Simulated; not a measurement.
# Si_i (4-fold void) (0) in a 54-atom cell of SiC (F-43m), part 2 of 2

One charge state (0) of a self-interstitial in SiC (F-43m), run in a cell of 54 host atoms with 1 Si put in.

Plane-wave PAW DFT, r2SCAN; relaxation and single points of a defect supercell.

So far. Step 2 (Relaxing the atoms, r2SCAN): Among the atoms that came to bonding distance: Si21–Si37 2.38 Å (from 3.08); Si21–Si39 2.24 Å (from 3.08); Si21–Si51 2.38 Å (from 3.08).

**3. Levels and charges at this geometry**

Level of this step: plane-wave PAW DFT, r2SCAN; single point of a neutral defect supercell on the structure relaxed with r2SCAN; PAW set soft_1.

This run also reports how far each state near the gap is spread.

Input file q0.point/input.yaml:

```yaml
crystal:
  checkpoint: "../q0.relax.run"
  host: checkpoint
basis:
  ecutwfc: 500
  xc_grid: 2
hamiltonian:
  xc: r2scan
  pseudopotentials: { kind: paw, paw: { folder: soft_1 } }
kpoints:
  mp_grid: { grid: [2, 2, 2], shift: [0.5, 0.5, 0.5] }
scf:
  occupations: { method: fixed }
  max_iter: 100
output:
  forces: true
  eigenvalues: true
  charged_corrections:
    epsilon: 7.06
    static_epsilon: 10.43
    defect_position: [0.25, 0.916667, 0.25]
  eigenstates: { localisation: true }
  populations: true
  band_densities: [{ bands: [v1, v1] }, { bands: [c1, c1] }]
  write_density: true
  write_potential: true
  volumetric_format: npy
checkpoint:
  read: "../q0.relax.run"
  write: "../q0.point.run"
  compress: false
  write_wavefunctions: false
  write_every: 100000
```

Command:

```
$ dft run input.yaml --threads 4 --pin off --max-ram 7536MiB --backend cpu --events-out ev --progress --plain --runs-dir out
```

Numbers of over 12 decimals in the logs are rounded to 6 here.

What it wrote:

```text
[...]
crystal.checkpoint: the structure is that of <dir>, a `relax` run, at its step 11: its result, under r2scan at a charge of 0 e; 55 atoms read, 0 with a starting moment; crystal.structure_sha256 for this input is
[...]
Crystal: 55 atoms, lattice volume = 558.142 Å³
Basis set: ecut = 500 eV, 14163 PW (Γ), exchange–correlation on 144×144×144 points (8 copies of the dense FFT grid, shifted against one another)
Bands: 165, of which v1, the nominal top of the filled ones, is band 110 counted from 1 (109 counted from 0)
Symmetry: 1 space group operations
[...]
k-points: 4 of 8 (time reversal used)
[...]
SCF iter   1: F=—  HF=-24695.127973 eV  |F-HF|=—  |Δ(HF+E_count)|=         —  Δρ=9.71e-7  dr2=4.87e-9  dr2_τ=5.31e-10  ethr=7.00e-12  ⟨swp⟩=3.0  Hψ=1539  notcnv=0
[...]
SCF iter   2: F=-24695.127973 eV  HF=-24695.127973 eV  |F-HF|=1.17e-9  |Δ(HF+E_count)|=   1.83e-9  Δρ=6.03e-7  dr2=1.77e-9  dr2_τ=3.77e-11  ethr=2.21e-12  ⟨swp⟩=7.0  Hψ=3188  notcnv=0
SCF 1 converged in 2 iterations: F = -24695.127973 eV  dr2 = 1.77e-9
[...]
SCF converged after 2 iterations
Free energy (F): -24695.127973 eV
[...]
Internal energy: -24695.127973 eV  (E = F + TS)
E sigma→0 (E₀):  -24695.127973 eV
Fermi energy:    11.343739 eV
[...]
--- Forces (eV/Å), atoms counted from 1 ---
  atom   1  Si    -0.00240691    -0.01642350    -0.00309761
  atom   2  C      0.00005074    -0.00451209    -0.00080276
  atom   3  Si    -0.00462524     0.00732692     0.00880657
  atom   4  C      0.00904077    -0.00862362    -0.01147700
  [... 11 atoms left out ...]
  atom  16  C     -0.00817156    -0.00491457    -0.00646835
  [... 2 atoms left out ...]
  atom  19  Si     0.00780884     0.00315825     0.00818963
  atom  20  C     -0.00964122    -0.00704509     0.00376305
  [... 11 atoms left out ...]
  atom  32  C      0.00154843    -0.00451166     0.00024520
  atom  33  Si     0.00886480     0.00374575    -0.00136029
  atom  34  C     -0.01235647     0.01209321    -0.00950354
  [... 20 atoms left out ...]
  atom  55  Si     0.00078946    -0.00993302    -0.01167822
  max |Σ_I F_I| component: 1.05e-3 eV/Å
--- Band table (eV) ---
[...]
[... further k-points left out ...]
--- Löwdin populations: 55 sites ---
  site symbol       q [e]
     0     Si      2.9465
     1      C      4.9618
     2     Si      2.9566
     3      C      4.9786
  [... 11 atoms left out ...]
    15      C      4.9618
  [... 2 atoms left out ...]
    18     Si      2.9656
    19      C      4.8919
  [... 11 atoms left out ...]
    31      C      4.9800
    32     Si      2.9655
    33      C      4.8920
  [... 20 atoms left out ...]
    54     Si      3.2907
  spilling = 0.011772 (of n_electrons = 220.000000)
--- Band densities, each state counted as filled ---
  window                                       electrons  max residual (eV)  cut levels
  bands: [v1, v1]                               2.000000             3.0e-9           0
  bands: [c1, c1]                               2.000000             7.7e-5           0
```

Wall time 19 s (4 threads of Arm Neoverse V2, shared host); peak memory 2.3 GiB.

States next to the filling edge at the first k-point, on the run's own zero (eigenstates.tsv). The participation number counts the atoms that a state is spread over, of 55; bands count from 0.

```tsv
spin	band	energy (eV)	occupation	participation	largest share on	share
both	104	8.948	2.00	39.6	C48	0.04
both	105	9.046	2.00	27.3	C40	0.10
both	106	9.465	2.00	38.4	C12	0.04
both	107	9.507	2.00	38.8	C40	0.05
both	108	10.508	2.00	18.6	Si21	0.16
both	109	10.962	2.00	16.8	Si55	0.17
both	110	12.517	0.00	49.3	Si3	0.04
both	111	12.554	0.00	49.7	Si31	0.03
both	112	12.709	0.00	42.6	Si21	0.05
both	113	13.039	0.00	47.1	Si55	0.04
both	114	13.107	0.00	47.1	Si55	0.05
```

Under r2SCAN at the first k-point of a 2×2×2 shifted mesh, the highest filled state is spread over 17 of 55 atoms, and the lowest empty one, 1.56 eV above it, is spread over 49 of 55 atoms.

Löwdin populations of the atoms near the centre, and their excess over far atoms of the same element, which can also hold differences between inequivalent host sites (the log counts sites from 0):

```tsv
atom	distance from the centre (Å)	electrons	excess
Si55	0.81	3.291	0.349
Si33	1.86	2.966	0.023
Si19	1.87	2.966	0.023
Si3	2.05	2.957	0.014
C34	2.16	4.892	-0.086
C20	2.16	4.892	-0.086
C32	2.25	4.980	0.002
C16	2.26	4.962	-0.016
```

Smooth density of the highest filled band in the ac plane at fractional y = 0.917, through the centre, with atoms of Si within 0.45 Å of it.

Ten steps, logarithmic in the rise over the least value, from '0' (0.00 Å⁻³) to '9' (0.17 Å⁻³), each cell a mean:
```
00000011222222222222221110
00000001100111111110011111
00000000000000000000000111
10000001100000000000000111
10000001100000000000000011
00000000000000000000000001
00000000000000000000000000
00000000000001000000001110
00000000000001111000011110
00000000000000110000000111
10000000000001110000000011
11000001000001111000000011
21001112210010122100000012
21022213442122112220000012
31145533554345531222111113
31257764565446774223222223
32258987555457997412322223
22147999853358998631222222
22114799974147998741111122
11101478874115788641111111
10011146664101456531110011
00001112331011123310110000
00001222110122211111221000
00000123333222222233321100
```
Columns run along a (9.2 Å), rows up along c (9.2 Å). Atoms in or near the plane, at fractional coordinates: Si at (0.48, 0.30), Si at (0.25, 0.30).

Smooth density of the lowest empty band in the ac plane at fractional y = 0.917, through the centre, with atoms of Si within 0.45 Å of it.

Ten steps, logarithmic in the rise over the least value, from '0' (0.02 × 1e-2 Å⁻³) to '9' (2.96 × 1e-2 Å⁻³), each cell a mean:
```
76677777754666666654677777
76567777764566776654577777
65446777765456676654456777
65324677764335666654335677
65201456664113456543112467
54200135553212344432122245
33222233333444443323444443
44444445544666665435566666
66666556665666666655666677
66666666665566676655667777
65556666665545667654566776
54445555555434566654345676
64334444444443456654224566
54334434554444456654333455
43456534777456655655666653
53467765799757876556788776
75467886799867998656888888
76546898788877998745788888
76534689876666899743577888
75432467765434688741346777
65333235654210356641023577
64233434443222234442221356
43455555434544444434544444
54666677635666566545666666
```
Columns run along a (9.2 Å), rows up along c (9.2 Å). Atoms in or near the plane, at fractional coordinates: Si at (0.48, 0.30), Si at (0.25, 0.30).

Electrostatic potential energy in the ac plane at fractional y = 0.917, through the centre, with atoms of Si within 0.45 Å of it. With pseudopotentials it is smooth inside the atoms' cores, unlike the true potential.

Ten even steps from '_' (-23 eV) to '@' (13 eV), each cell a mean:
```
++::==##%%@@@@%%**--::++%%@@@@@@%%**--::++%%@@@@@@##
%%####%%%%@@@@@@%%%%####%%@@@@@@@@@@%%####%%@@@@@@@@
@@@@@@@@@@@@@@@@@@@@@@@@@@@@@@@@@@@@@@@@@@@@@@@@@@@@
@@@@@@@@@@@@@@@@@@@@@@@@@@@@@@@@@@@@@@@@@@@@@@@@@@@@
%%@@@@@@@@@@%%%%##%%@@@@@@@@@@%%####%%@@@@@@@@@@%%##
==**%%@@@@@@%%**====##@@@@@@@@##++--++%%@@@@@@%%##==
__::**@@@@@@%%**::__--##@@@@@@%%==__..==%%@@@@@@##::
..__==##@@@@@@##==__..++%%@@@@%%**::__::##@@@@@@%%++
++--++##@@@@@@@@##++--++%%@@@@@@%%**====##%%@@@@@@##
%%####%%@@@@@@@@@@%%####%%@@@@@@@@@@%%##%%@@@@@@@@@@
@@@@@@@@@@@@@@@@@@@@@@@@@@@@@@@@@@@@@@@@@@@@@@@@@@@@
@@@@@@@@@@@@@@@@@@@@@@@@@@@@@@@@@@@@@@@@@@@@@@@@@@@@
%%@@@@@@@@@@@@@@@@@@@@@@@@@@@@%%%%##%%@@@@@@@@%%%%##
++##%%%%##****%%@@%%##****%%%%%%**====##%%@@@@%%**==
__==##%%**....--**##++....--##%%**::__::##%%@@%%++..
__..++##**______::**++______::####==____==%%@@%%##--
==--**%%%%--______--**::______++%%##++--++##%%@@%%**
%%####%%@@##--____--##**::____++%%@@%%####%%@@@@@@%%
@@@@@@@@@@@@%%**++**%%%%##++++##%%@@@@@@@@@@@@@@@@@@
@@@@@@@@@@@@@@%%%%%%%%@@@@%%%%%%%%@@@@@@@@@@@@@@@@@@
%%@@@@@@@@@@%%####%%@@@@@@@@@@%%####%%@@@@@@@@@@%%%%
++##%%@@@@@@%%++--==##@@@@@@@@%%++--==##@@@@@@@@##++
__::**%%@@@@%%==____--##@@@@@@%%==____--##@@@@@@##--
____--##@@@@%%**::____++%%@@@@@@**::____++%%@@@@%%++
```
Columns run along a (9.2 Å; values clipped at the 3rd and 97th percentile), rows up along c (9.2 Å). Atoms in or near the plane, at fractional coordinates: Si at (0.48, 0.30), Si at (0.25, 0.30).

**4. What came out**

```json
{
 "charge": "0",
 "total moment": "none, the run has no spin polarisation",
 "energy gained in the first finished relaxation of this state as set up": "11.02 eV, from the start as set up",
 "largest displacement from the places given at the start": "1.11 Å",
 "neighbours of Si55": "C 1.76, C 1.98, C 1.98, Si 2.09, Si 2.24, Si 2.38, Si 2.38 Å",
 "highest filled state at the first k-point": "spread over 17 of 55 atoms",
 "lowest empty state at the first k-point": "1.56 eV above it, spread over 49 of 55 atoms"
}
```

At charge 0 the cell relaxes by 11.02 eV from its start (a figure that depends in part on that start) in its first finished relaxation; after the last one (r2SCAN) atoms stand up to 1.11 Å from the places given at the start; at the first k-point the highest filled state is spread over 17 of 55 atoms and the lowest empty one lies 1.56 eV above it. The energy fell by 11.017 eV from the randomly displaced start; against the sites as typed, Si21 ends farthest off, by 1.11 Å, once the mean shift is taken out. Si55 ends 0.81 Å from where it was put, so the defect's name tells the start alone. Keep in mind: r2SCAN makes the gap too small and tends to spread out bound carriers.

[Logs are printed without paths, hosts, clocks, repeated set-up lines and the standing remarks that a program may print on its own settings, such as how far it seeks lower states.]

[Hosts, paths, dates, database ids (printed as entryN), source tags and the programs' standing remarks are cut or masked in the printed files.]

[A defect's name tells the site on which it was built; relaxed atoms can leave that site.]

[For some hosts the program warned that the k-mesh of the response run may be too coarse for force constants and the static dielectric constant; such warnings are not shown here.]
